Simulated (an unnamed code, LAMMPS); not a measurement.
# A frame of ionic liquid ethylammonium Br- from 410 K (144 atoms): where an added charge goes, part 2 of 4

Does an extra electron or hole in a frame of ionic liquid ethylammonium Br- from 410 K (144 atoms) stay spread out, or do the atoms trap it?

unnamed code; Kohn-Sham DFT, LDA, PAW (set soft_2), plane waves.

The cell: 24 C, 12 N, 96 H and 12 Br. The network of contacts between molecules at the start is that of the classical potential that made the cell. Only the Γ point is sampled, in a cell whose shortest periodic width is 12 Å. The liquid is relaxed first.

So far. Step 2 (Single point at the start): The r.m.s. force at the start is 1.1 eV/Å. Step 3 (Relaxation): The relaxation converged after 33 steps, 10.7 eV below its start, with a largest force component of 0.054 eV/Å.

### 4. Single point at the relaxed geometry

One more single point at the end of the walk gives the fuller output and checks the residual forces.

File input.yaml:

```yaml
crystal:
  lattice:
    - [11.65456, 0.0, 0.0]
    - [0.0, 11.65456, 0.0]
    - [0.0, 0.0, 11.65456]
  atoms:
    - { symbol: C, position: [0.08667, 0.99208, 0.24306] }
    - { symbol: C, position: [0.01171, 0.07032, 0.31203] }
    - { symbol: "N", position: [0.05626, 0.1886, 0.30914] }
    - { symbol: H, position: [0.05452, 0.90311, 0.24404] }
    - { symbol: H, position: [0.17489, 0.99091, 0.27724] }
    - { symbol: H, position: [0.09228, 0.02102, 0.15299] }
    [... 132 atom lines left out ...]
    - { symbol: Br, position: [0.68304, 0.008, 0.31164] }
    - { symbol: Br, position: [0.39642, 0.75103, 0.59309] }
    - { symbol: Br, position: [0.83772, 0.28108, 0.45896] }
    - { symbol: Br, position: [0.51468, 0.87729, 0.94006] }
    - { symbol: Br, position: [0.27354, 0.49578, 0.83065] }
    - { symbol: Br, position: [0.74232, 0.17069, 0.81555] }
kpoints:
  mp_grid: { grid: [1, 1, 1] }
hamiltonian:
  xc: lda
scf:
  occupations: { method: fixed }
output:
  forces: true
  stress: true
  populations: true
  dos:
    method: { smearing: { sigma: 0.08 } }
    de: 0.1
    projected: { site_lists: { Br: [Br], C: [C], H: [H], "N": ["N"] } }
  eigenvalues: true
  write_density: true
  write_potential: true
  volumetric_format: npy
  elf: true
```

Launch:

```
dft run input.yaml --threads 4 --pin off --max-ram 8192MiB --backend cpu --events-out ev --progress --plain --runs-dir out
```

Numbers of over 12 decimals in the logs are rounded to 6 here.

The program printed:

```text
[...]
Crystal: 144 atoms, lattice volume = 1583.025 Å³
Basis set: ecut = 420 eV, 31103 PW (Γ)
Bands: 312, of which v1, the nominal top of the filled ones, is band 168 counted from 1 (167 counted from 0)
Symmetry: 1 space group operations
[...]
k-points: 1
[...]
SCF iter   1: F=—  HF=-44188.446617 eV  |F-HF|=—  |Δ(HF+E_count)|=         —  Δρ=8.36e-3  dr2=8.41e-1  ethr=1.77e-3  ⟨swp⟩=5.0  Hψ=1138  notcnv=0  defer=141
[...]
SCF iter   9: F=-44188.151617 eV  HF=-44188.151617 eV  |F-HF|=4.83e-9  |Δ(HF+E_count)|=   3.88e-8  Δρ=7.13e-7  dr2=9.53e-9  ethr=2.98e-11  ⟨swp⟩=9.0  Hψ=1503  notcnv=0
SCF 1 converged in 9 iterations: F = -44188.151617 eV  dr2 = 9.53e-9
[...]
SCF converged after 9 iterations
Free energy (F): -44188.151617 eV
[...]
Internal energy: -44188.151617 eV  (E = F + TS)
E sigma→0 (E₀):  -44188.151617 eV
Fermi energy:    -0.791087 eV
[...]
--- Forces (eV/Å), atoms counted from 1 ---
  atom   1  C      0.00310031    -0.00601561    -0.00257117
  atom   2  C     -0.00102414    -0.00508641     0.01250694
  atom   3  N     -0.01356116     0.01481461    -0.02133020
  atom   4  H      0.00185275     0.00615489    -0.00425834
  atom   5  H     -0.00567063     0.00842082    -0.00151070
  atom   6  H      0.00091117    -0.00486918     0.00110396
  atom   7  H     -0.00162519     0.00070496    -0.00369732
  atom   8  H      0.00144374    -0.00122922     0.00270554
  atom   9  H      0.00261478    -0.00702252     0.00108802
  atom  10  H      0.00532350    -0.00568732     0.00035876
  atom  11  H      0.00401013     0.00383115     0.00204602
  atom  12  C      0.00009454    -0.00004333     0.00095617
  atom  13  C      0.00319548     0.00081364     0.00470811
  atom  14  N      0.00556787     0.00488423    -0.00443705
[...]
atom 143  Br    -0.00548458     0.01819501     0.00629536
  atom 144  Br     0.00339767     0.00164640    -0.00438402
  max |Σ_I F_I| component: 1.13e-4 eV/Å
--- Stress (GPa, compression-positive) ---
       -0.707798      -0.054364      -0.032674
       -0.054364      -0.582167       0.001022
       -0.032674       0.001022      -0.639601
  P = ⅓ Tr σ = -0.6432 GPa (-6.432 kbar)
--- Band table (eV) ---
[...]
--- Löwdin populations: 144 sites ---
  site symbol       q [e]
     0      C      4.4914
     1      C      4.1833
     2      N      5.3533
[...]
143     Br      7.5877
  spilling = 0.009857 (of n_electrons = 336.000000)
```

It took 16 s on 4 threads of Arm Neoverse V2, shared host; peak memory 1.8 GiB.

Numbers from this run:

- free energy: -44188.1516 eV
- free energy per atom: -306.8622 eV/atom
- SCF cycles: 9
- pressure: -0.6432 GPa
- r.m.s. force component: 0.0114 eV/Å
- longest force: 0.06071 eV/Å
- Fermi energy: -0.7911 eV
- gap (highest filled to lowest empty level): 4.42 eV
- spilling of the projection: 0.009857

Löwdin charges by element (they lack the spilled electrons, 0.023 e an atom on average):

```tsv
element	coordination	atoms	mean charge (e)	spread	least	most
Br	all	12	-0.578	0.0195	-0.600	-0.530
C	all	24	-0.334	0.154	-0.500	-0.176
H	all	96	0.235	0.0508	0.171	0.318
N	all	12	-0.355	0.0041	-0.361	-0.348
```

Density of states as counts of states in windows of 1 eV (from the Fermi level), total and the larger projections:

```tsv
from (eV)	to (eV)	total	H s	C p	Br p	N p
-10	-9	23.9	7.2	3.8	0.0	4.7
-9	-8	7.4	1.9	1.1	0.1	4.0
-8	-7	40.6	10.3	5.8	0.5	22.2
-7	-6	14.0	2.9	5.8	0.1	4.6
-6	-5	13.0	3.1	5.7	0.1	3.5
-5	-4	21.6	7.0	11.7	0.3	2.2
-4	-3	47.2	14.2	28.4	1.1	2.6
-3	-2	24.2	10.9	11.8	1.0	0.3
-2	-1	6.6	0.3	0.2	5.6	0.3
-1	0	64.5	1.4	1.6	57.9	2.5
0	1	1.0	0.0	0.0	0.9	0.0
1	4	0.0	0.0	0.0	0.0	0.0
4	5	2.0	0.9	0.2	0.0	0.0
```

The curve was stored every 0.100 eV, coarse against its broadening of 0.08 eV, so these counts are rough.

With fixed occupations the program's Fermi level is the highest filled level; weight inside the gap is the broadening of levels at its edges.

Between -19 and -10 eV lie 72 more states.

The levels nearest the highest filled one (over half full), pooled over k-points and spins:

```tsv
level less the highest filled one (eV)	occupation
-0.172	2
-0.164	2
-0.134	2
-0.077	2
-0.0476	2
0	2
4.42	0
5.19	0
5.28	0
5.36	0
5.48	0
5.56	0
```

ELF in the ac plane at fractional y = 0.003, with atoms of C and H and N and Br within 0.2 Å of it. It is the smooth field of the valence electrons, not physical close to the nuclei.

Ten even steps from '0' (0.01 × 1e-1) to '9' (9.95 × 1e-1), each cell a mean:
```
001110000000012344310356653245420
036752000000013556530011110156410
169984000000001345420000000012100
036762001576200011100000110000000
000000005999820000000000111000000
110000015999840145300000000000000
555420001577621489820010000000013
777751011355311489610111122210036
888862377666510144101123666774147
888862699725740000035326635997248
888862488667630000266315756885147
566641012355310000011003897521014
111110000011000000000001465200001
752000000000000000134554321000036
984000000000013300267888864100158
653236620000268820378623887300235
576589981000269830488400687302543
574389982001235410378756886202543
354467751024421000257777653000111
379986310034310000012322210000000
179996200001000000000037851014530
026752000000000000000168974269994
000000000000000000000367357579998
000000000000000011101587457557884
```
Columns run along a (11.7 Å), rows up along c (11.7 Å). Atoms in or near the plane, at fractional coordinates: C at (0.09, 0.24), H at (0.17, 0.28), N at (0.31, 0.60), H at (0.33, 0.78), H at (0.22, 0.59), N at (0.77, 0.58), H at (0.86, 0.59), N at (0.74, 0.04), H at (0.92, 0.07), Br at (0.68, 0.31).

Electrostatic potential energy in the ac plane at fractional y = 0.003, with atoms of C and H and N and Br within 0.2 Å of it. With pseudopotentials it is smooth inside the atoms' cores, unlike the true potential.

Values in eV, 13 rows by 16 columns, each cell a mean:
```
  5   5   5   5   5   5   6   5   5   5   2  -2  -2   1   3   5
  5   3   4   5   5   4   5   6   5   6   5   5   5   5   5   5
  5   5   5   5  -1 -15   3   5   5   5   6   5   6   6   6   6
  5   5   5   4   1  -7   1   3  -1   4   4   4   4   5   5   5
 -7  -4   3  -5 -15 -20   0   3   2   4   2  -3 -15  -5   1   3
-11  -6   2 -17 -25 -29   0   4   4   3   2 -14 -41 -22  -5   2
  3   4   5   4   2   2   4   5   5   5   4   0  -6   2   4   4
  0   4   5   5   5   5   5   5   6   5   0  -1   3   5   5   3
 -3   0   1   2   5   5   3   2   5   0 -38 -40  -4   5   5   1
-11 -38 -22  -7   5   5   4   4   5   2 -26 -29   0   5   4   2
 -1 -26  -3   5   5   5   5   5   6   5   3   0   3   5   4   4
  4  -3   3   5   5   5   5   5   5   5   2 -16  -9   1  -7  -1
  5   5   5   6   6   6   6   5   5   4  -1 -34 -35 -10 -14  -2
```
Columns run along a (11.7 Å; values clipped at the 3rd and 97th percentile), rows up along c (11.7 Å). Atoms in or near the plane, at fractional coordinates: C at (0.09, 0.24), H at (0.17, 0.28), N at (0.31, 0.60), H at (0.33, 0.78), H at (0.22, 0.59), N at (0.77, 0.58), H at (0.86, 0.59), N at (0.74, 0.04), H at (0.92, 0.07), Br at (0.68, 0.31).

The highest filled and lowest empty levels differ by 4.42 eV (at Γ alone); a local or semilocal functional tends to put such gaps too low. In a disordered cell it changes from sample to sample and from frame to frame. Mean Löwdin charges: Br -0.58, C -0.33, H +0.23, N -0.35 e (they miss 0.99 % of the electrons, so they add up to more than the cell's charge). The largest share in the top eV of filled states is Br p (91 % of the projected weight), and in the lowest eV of empty states H s (57 % of the projected weight).

### 5. An extra electron, atoms held

The electron count changes by one with the atoms held: a vertical process, on a uniform background, with spin and a narrow Fermi–Dirac smearing. Its energy against the neutral cell hangs on the program's zero of potential.

File input.yaml:

```yaml
crystal:
  lattice:
    - [11.65456, 0.0, 0.0]
    - [0.0, 11.65456, 0.0]
    - [0.0, 0.0, 11.65456]
  atoms:
    [... the 144 atom lines of step 4 ...]
total_charge: -1
kpoints:
  mp_grid: { grid: [1, 1, 1] }
hamiltonian:
  xc: lda
scf:
  occupations: { method: fermi_dirac, width: 0.01 }
  lower_state_search: "off"
output:
  forces: true
  stress: true
  populations: true
  dos:
    method: { smearing: { sigma: 0.08 } }
    de: 0.1
    projected: { site_lists: { Br: [Br], C: [C], H: [H], "N": ["N"] } }
  eigenvalues: true
  write_density: true
  write_potential: true
  volumetric_format: npy
magnetization:
  spin_polarized: true
  initial_magnetization: 1
```

The program printed:

```text
[...]
Crystal: 144 atoms, lattice volume = 1583.025 Å³
Basis set: ecut = 420 eV, 31103 PW (Γ)
Bands: 313, of which v1, the nominal top of the filled ones, is band 169 counted from 1 (168 counted from 0)
Symmetry: 1 space group operations
[...]
k-points: 1
[...]
Starting moments: Σ|m| = 1 μB on 144 of 144 sites
[...]
SCF iter   1: F=—  HF=-44256.185629 eV  |F-HF|=—  |Δ(HF+E_count)|=         —  Δρ=5.11e-2 (↑5.09e-2 ↓5.11e-2)  dr2=2.00e2  dr2_m=5.17e-3  M=1.000 μB ∫|m|=1.007 μB  β_m=1.00  ethr=3.10e-3  ⟨swp⟩=6.0  Hψ=2984  notcnv=0  defer=80
[...]
spin=Collinear: Resta preconditioning applied to the charge; magnetization (m = ρ↑ − ρ↓) channel mixes plain (no charge-response kernel on spin).
SCF iter   2: F=—  HF=-44207.007674 eV  |F-HF|=—  |Δ(HF+E_count)|=         —  Δρ=2.99e-2 (↑2.98e-2 ↓2.99e-2)  dr2=6.06e1  dr2_m=7.17e-4  M=0.772 μB ∫|m|=0.799 μB  β_m=0.30  ethr=3.10e-3  ⟨swp⟩=3.0  Hψ=1083  notcnv=0  defer=276
[...]
SCF iter   7: F=—  HF=-44184.559306 eV  |F-HF|=—  |Δ(HF+E_count)|=   8.73e-3  Δρ=3.11e-4 (↑3.11e-4 ↓3.01e-4)  dr2=4.49e-3  dr2_m=1.38e-4  M=0.761 μB ∫|m|=0.787 μB  β_m=0.30  ethr=9.42e-6  ⟨swp⟩=2.0  Hψ=576  notcnv=0  defer=273
[...]
spin-set hold released at iteration 7 (site moments contracting): the magnetisation degrees of freedom join the quasi-Newton model from the next iteration; the mixer history was flushed
SCF iter   8: F=—  HF=-44184.560048 eV  |F-HF|=—  |Δ(HF+E_count)|=   7.42e-4  Δρ=2.09e-4 (↑2.09e-4 ↓2.03e-4)  dr2=1.92e-3  dr2_m=7.97e-5  M=0.780 μB ∫|m|=0.807 μB  β_m=0.55  ethr=1.33e-6  ⟨swp⟩=2.5  Hψ=651  notcnv=0  defer=273
SCF iter   9: F=—  HF=-44184.561606 eV  |F-HF|=—  |Δ(HF+E_count)|=   1.56e-3  Δρ=6.49e-5 (↑5.69e-5 ↓6.49e-5)  dr2=2.30e-4  dr2_m=1.38e-5  M=0.827 μB ∫|m|=0.857 μB  β_m=0.62  ethr=5.70e-7  ⟨swp⟩=2.5  Hψ=574  notcnv=0  defer=273
[...]
SCF iter  14: F=-44184.562089 eV  HF=-44184.562089 eV  |F-HF|=7.28e-10  |Δ(HF+E_count)|=   7.28e-8  Δρ=3.78e-7 (↑3.78e-7 ↓3.17e-7)  dr2=6.09e-9  dr2_m=5.17e-10  M=0.873 μB ∫|m|=0.908 μB  β_m=0.79  ethr=1.45e-11  ⟨swp⟩=6.0  Hψ=2809  notcnv=0
SCF iter  15: F=-44184.562089 eV  HF=-44184.562089 eV  |F-HF|=1.02e-10  |Δ(HF+E_count)|=   2.90e-9  Δρ=1.15e-7 (↑1.15e-7 ↓9.94e-8)  dr2=7.62e-10  dr2_m=4.02e-11  M=0.873 μB ∫|m|=0.909 μB  ethr=1.81e-12  ⟨swp⟩=6.0  Hψ=2609  notcnv=0
SCF 1 converged in 15 iterations: F = -44184.562089 eV  dr2 = 7.62e-10
[...]
SCF converged after 15 iterations
Magnetization: 0.8728 μB (168.9364 up, 168.0636 down)
Absolute magnetization: 0.9107 μB (∫|ρ↑−ρ↓|, with the PAW one-centre terms)
[...]
Per-site moments (μB) at R_I (Å): [(0.00101552, 0.454818), (0.00152852, 0.455616), (0.00206918, 0.434323), (0.000104626, 0.454818), (0.000103907, 0.454873), [...]
Free energy (F): -44184.562089 eV
[...]
Internal energy: -44184.557355 eV  (E = F + TS)
E sigma→0 (E₀):  -44184.559722 eV
Entropy (-TS):   -0.004734 eV (-0.033 meV/atom)
Fermi energy:    3.584266 eV
[...]
Σ components = -44184.562089   (vs F -44184.562089, Δ=0.00e0)
--- Forces (eV/Å), atoms counted from 1 ---
  atom   1  C      0.01899429     0.02541613     0.00778208
  atom   2  C      0.02200251     0.00277335     0.00212007
  atom   3  N     -0.01230671    -0.03688184    -0.05926038
  atom   4  H     -0.01132313    -0.01892369     0.00060625
[...]
atom 144  Br    -0.00079607     0.00974624    -0.02384391
  max |Σ_I F_I| component: 1.20e-4 eV/Å
--- Stress (GPa, compression-positive) ---
       -0.603261      -0.047536      -0.018328
       -0.047536      -0.472477       0.004491
       -0.018328       0.004491      -0.524751
  P = ⅓ Tr σ = -0.5335 GPa (-5.335 kbar)
--- Band table (eV) ---
[...]
--- Löwdin populations: 144 sites ---
  site symbol       q [e]    m [muB]
     0      C      4.4976     0.0058
     1      C      4.1907     0.0078
     2      N      5.3609     0.0086
[...]
143     Br      7.5893     0.0012
  spilling = 0.010426 (of n_electrons = 337.000000)
```

It took 39 s on 4 threads; peak memory 2.8 GiB.

An extra electron, atoms held: the energy stands 3.59 eV above that of the reference, with a moment of 0.87 μB.

The levels nearest the highest filled one (over half full), pooled over k-points and spins:

```tsv
level less the highest filled one (eV)	occupation
-4.46	1
-4.40	1
-4.40	1
0	0.936
0.0538	0.064
0.736	0
0.800	0
0.864	0
```

Spin density in the ac plane at fractional y = 0.003, with atoms of C and H and N and Br within 0.2 Å of it.

Values in units of 1e-3 e/Å³, 13 rows by 16 columns, each cell a mean:
```
 0.1  0.2  0.4  0.5  0.6  0.7  0.7  0.6  0.4  0.5  0.5  0.3  0.1  0.2  0.2  0.0
 0.3  0.5  0.6  0.6  0.6  0.7  0.6  0.5  0.4  0.5  0.8  0.8  0.8  0.6  0.4  0.3
 0.6  0.6  0.7  0.5  0.2  0.0  0.3  0.4  0.4  0.5  0.6  0.8  0.9  1.0  0.9  0.7
 0.4  0.3  0.5  0.4  0.0 -0.1  0.2  0.2  0.1  0.1  0.2  0.4  0.8  1.0  1.1  0.8
 0.1  0.1  0.4  0.6  0.3  0.1  0.3  0.4  0.2  0.0  0.1  0.1  0.4  0.4  0.9  0.3
 0.2  0.1  0.6  0.9  4.0  5.5  0.2  0.7  0.8  0.5  0.2  0.0  2.2  1.0  0.3  0.1
 0.2  0.5  1.0  1.0  0.3  0.2  0.5  0.9  1.1  1.1  0.8  0.6  0.2  0.1  0.3  0.3
 0.2  0.7  1.1  1.0  0.7  0.4  0.4  0.7  0.8  0.6  0.2  0.2  0.2  0.2  0.1  0.1
 0.5  0.1  0.3  0.5  0.3  0.1  0.0  0.1  0.3  0.0  0.6  1.1  0.2  0.1  0.0  0.7
 0.2  0.6  1.1  0.0  0.0  0.0  0.1  0.0  0.1  0.0  0.5  0.2  0.1  0.5  0.3  0.2
 0.1  1.1  0.8  0.0  0.2  0.2  0.1  0.2  0.2  0.2  0.2  0.4  0.8  1.1  0.9  0.4
 0.2  0.1  0.2  0.3  0.4  0.5  0.5  0.5  0.5  0.4  0.2  0.9  0.4  0.5  0.4  0.4
 0.1  0.2  0.4  0.5  0.6  0.7  0.7  0.7  0.6  0.4  0.3  5.6  0.9  0.5  0.7  0.0
```
Columns run along a (11.7 Å), rows up along c (11.7 Å). Atoms in or near the plane, at fractional coordinates: C at (0.09, 0.24), H at (0.17, 0.28), N at (0.31, 0.60), H at (0.33, 0.78), H at (0.22, 0.59), N at (0.77, 0.58), H at (0.86, 0.59), N at (0.74, 0.04), H at (0.92, 0.07), Br at (0.68, 0.31).

### 6. An extra electron, atoms relaxed

The atoms now respond to the charge; the energy gained comes from screening by the atoms, from trapping if the charge localises, and from any strain left in the reference.

input.yaml, the sections that differ from step 5:

```yaml
output:
  forces: true
relax:
  f_tol: 0.05
  max_steps: 90
# crystal, total_charge, kpoints, hamiltonian, scf, magnetization: as in step 5
```

The program printed:

```text
[...]
Crystal: 144 atoms, lattice volume = 1583.025 Å³
Basis set: ecut = 420 eV, 31103 PW (Γ)
Bands: 313, of which v1, the nominal top of the filled ones, is band 169 counted from 1 (168 counted from 0)
Symmetry: 1 space group operations
[...]
k-points: 1
[... 12 lines on functional and potentials left out ...]
Starting moments: Σ|m| = 1 μB on 144 of 144 sites
[...]
SCF iter   1: F=—  HF=-44256.185629 eV  |F-HF|=—  |Δ(HF+E_count)|=         —  Δρ=5.11e-2 (↑5.09e-2 ↓5.11e-2)  dr2=2.00e2  dr2_m=5.17e-3  M=1.000 μB ∫|m|=1.007 μB  β_m=1.00  ethr=3.10e-3  ⟨swp⟩=6.0  Hψ=2984  notcnv=0  defer=80
[...]
SCF iter  12: F=-44184.562089 eV  HF=-44184.562089 eV  |F-HF|=2.88e-7  |Δ(HF+E_count)|=   4.28e-6  Δρ=3.36e-6 (↑3.36e-6 ↓2.69e-6)  dr2=2.53e-7  dr2_m=9.13e-8  M=0.870 μB ∫|m|=0.905 μB  ethr=8.86e-10  ⟨swp⟩=1.0  Hψ=1330  notcnv=0
SCF 1 converged in 12 iterations: F = -44184.562089 eV  dr2 = 2.53e-7
[...]
relax step   1: F+E_penalty+E_count = -44184.56208883 eV  Δ(F+E_penalty+E_count) = +0.000e0 eV  max|allowed force component| = 9.218e-2 eV/Å  Δτ_max = 0.0000 Å  (12 SCF iters, dr2 threshold 6.25e-5 eV, accepted)
[...]
relax step   2: F+E_penalty+E_count = -44184.57061569 eV  Δ(F+E_penalty+E_count) = -8.527e-3 eV  max|allowed force component| = 8.169e-2 eV/Å  Δτ_max = 0.0469 Å  (8 SCF iters, accepted)
[...]
relax step   3: F+E_penalty+E_count = -44184.57547895 eV  Δ(F+E_penalty+E_count) = -4.863e-3 eV  max|allowed force component| = 4.539e-2 eV/Å  Δτ_max = 0.0275 Å  (7 SCF iters, accepted)
SCF converged after 7 iterations
Magnetization: 0.8804 μB (168.9402 up, 168.0598 down)
Absolute magnetization: 0.9188 μB (∫|ρ↑−ρ↓|, with the PAW one-centre terms)
[...]
Per-site moments (μB) at R_I (Å): [(0.000986763, 0.454593), (0.00151143, 0.455571), (0.00205017, 0.434790), (0.000101393, 0.455083), (0.000106301, 0.454593), [...]
Free energy (F): -44184.575479 eV
[...]
Internal energy: -44184.570951 eV  (E = F + TS)
E sigma→0 (E₀):  -44184.573215 eV
Entropy (-TS):   -0.004528 eV (-0.031 meV/atom)
Fermi energy:    3.564406 eV
[...]
--- Forces (eV/Å), atoms counted from 1 ---
  atom   1  C      0.00113498     0.00424667     0.00682244
  atom   2  C      0.00193513     0.00600582     0.00188857
  atom   3  N      0.00287053    -0.01260393    -0.02757303
  atom   4  H      0.00002311     0.00113952    -0.00064402
  atom   5  H     -0.00490502     0.00134754    -0.00067644
  atom   6  H     -0.00026949    -0.00146323     0.00201515
  atom   7  H     -0.00088777     0.00015965    -0.00023892
  atom   8  H     -0.00055618    -0.00155919    -0.00088976
  atom   9  H     -0.00486387     0.00523839     0.01302621
  atom  10  H     -0.00169111     0.00101859     0.00386429
  atom  11  H     -0.00067529    -0.00054377     0.00634603
  atom  12  C     -0.00305594     0.01112822     0.00696456
  atom  13  C     -0.00025442    -0.00283859    -0.00017279
  atom  14  N     -0.01821354    -0.00078794    -0.02315056
[...]
atom 143  Br     0.00622276     0.00596227     0.01009458
  atom 144  Br     0.00158642    -0.00419726     0.00268583
  max |Σ_I F_I| component: 6.13e-5 eV/Å
--- Relaxed structure (3 steps of the walk, 3 accepted, 0 SCFs on fresh bases) ---
  F+E_penalty+E_count = -44184.57547895 eV   max|allowed force component| = 4.539e-2 eV/Å
  atoms:
    - { symbol: C, position: [0.085975, 0.991353, 0.243415] }
    - { symbol: C, position: [0.010962, 0.070128, 0.311645] }
    - { symbol: N, position: [0.055295, 0.188409, 0.307881] }
    - { symbol: H, position: [0.053820, 0.902339, 0.245221] }
[...]
- { symbol: Br, position: [0.742119, 0.171066, 0.813308] }
```

Elapsed: 43 s, on 4 threads; peak memory 2.7 GiB.

The relaxation converged after 3 steps, 0.0134 eV below its start, with a largest force component of 0.045 eV/Å.

An extra electron, atoms relaxed: the energy stands 3.58 eV above that of the reference, with a moment of 0.88 μB.

[end of part 2 of 4]

[Logs are printed without paths, hosts, clocks, repeated set-up lines and the standing remarks that a program may print on its own settings, such as how far it seeks lower states.]

[Hosts, paths, dates, database ids (printed as entryN), source tags and the programs' standing remarks are cut or masked in the printed files.]
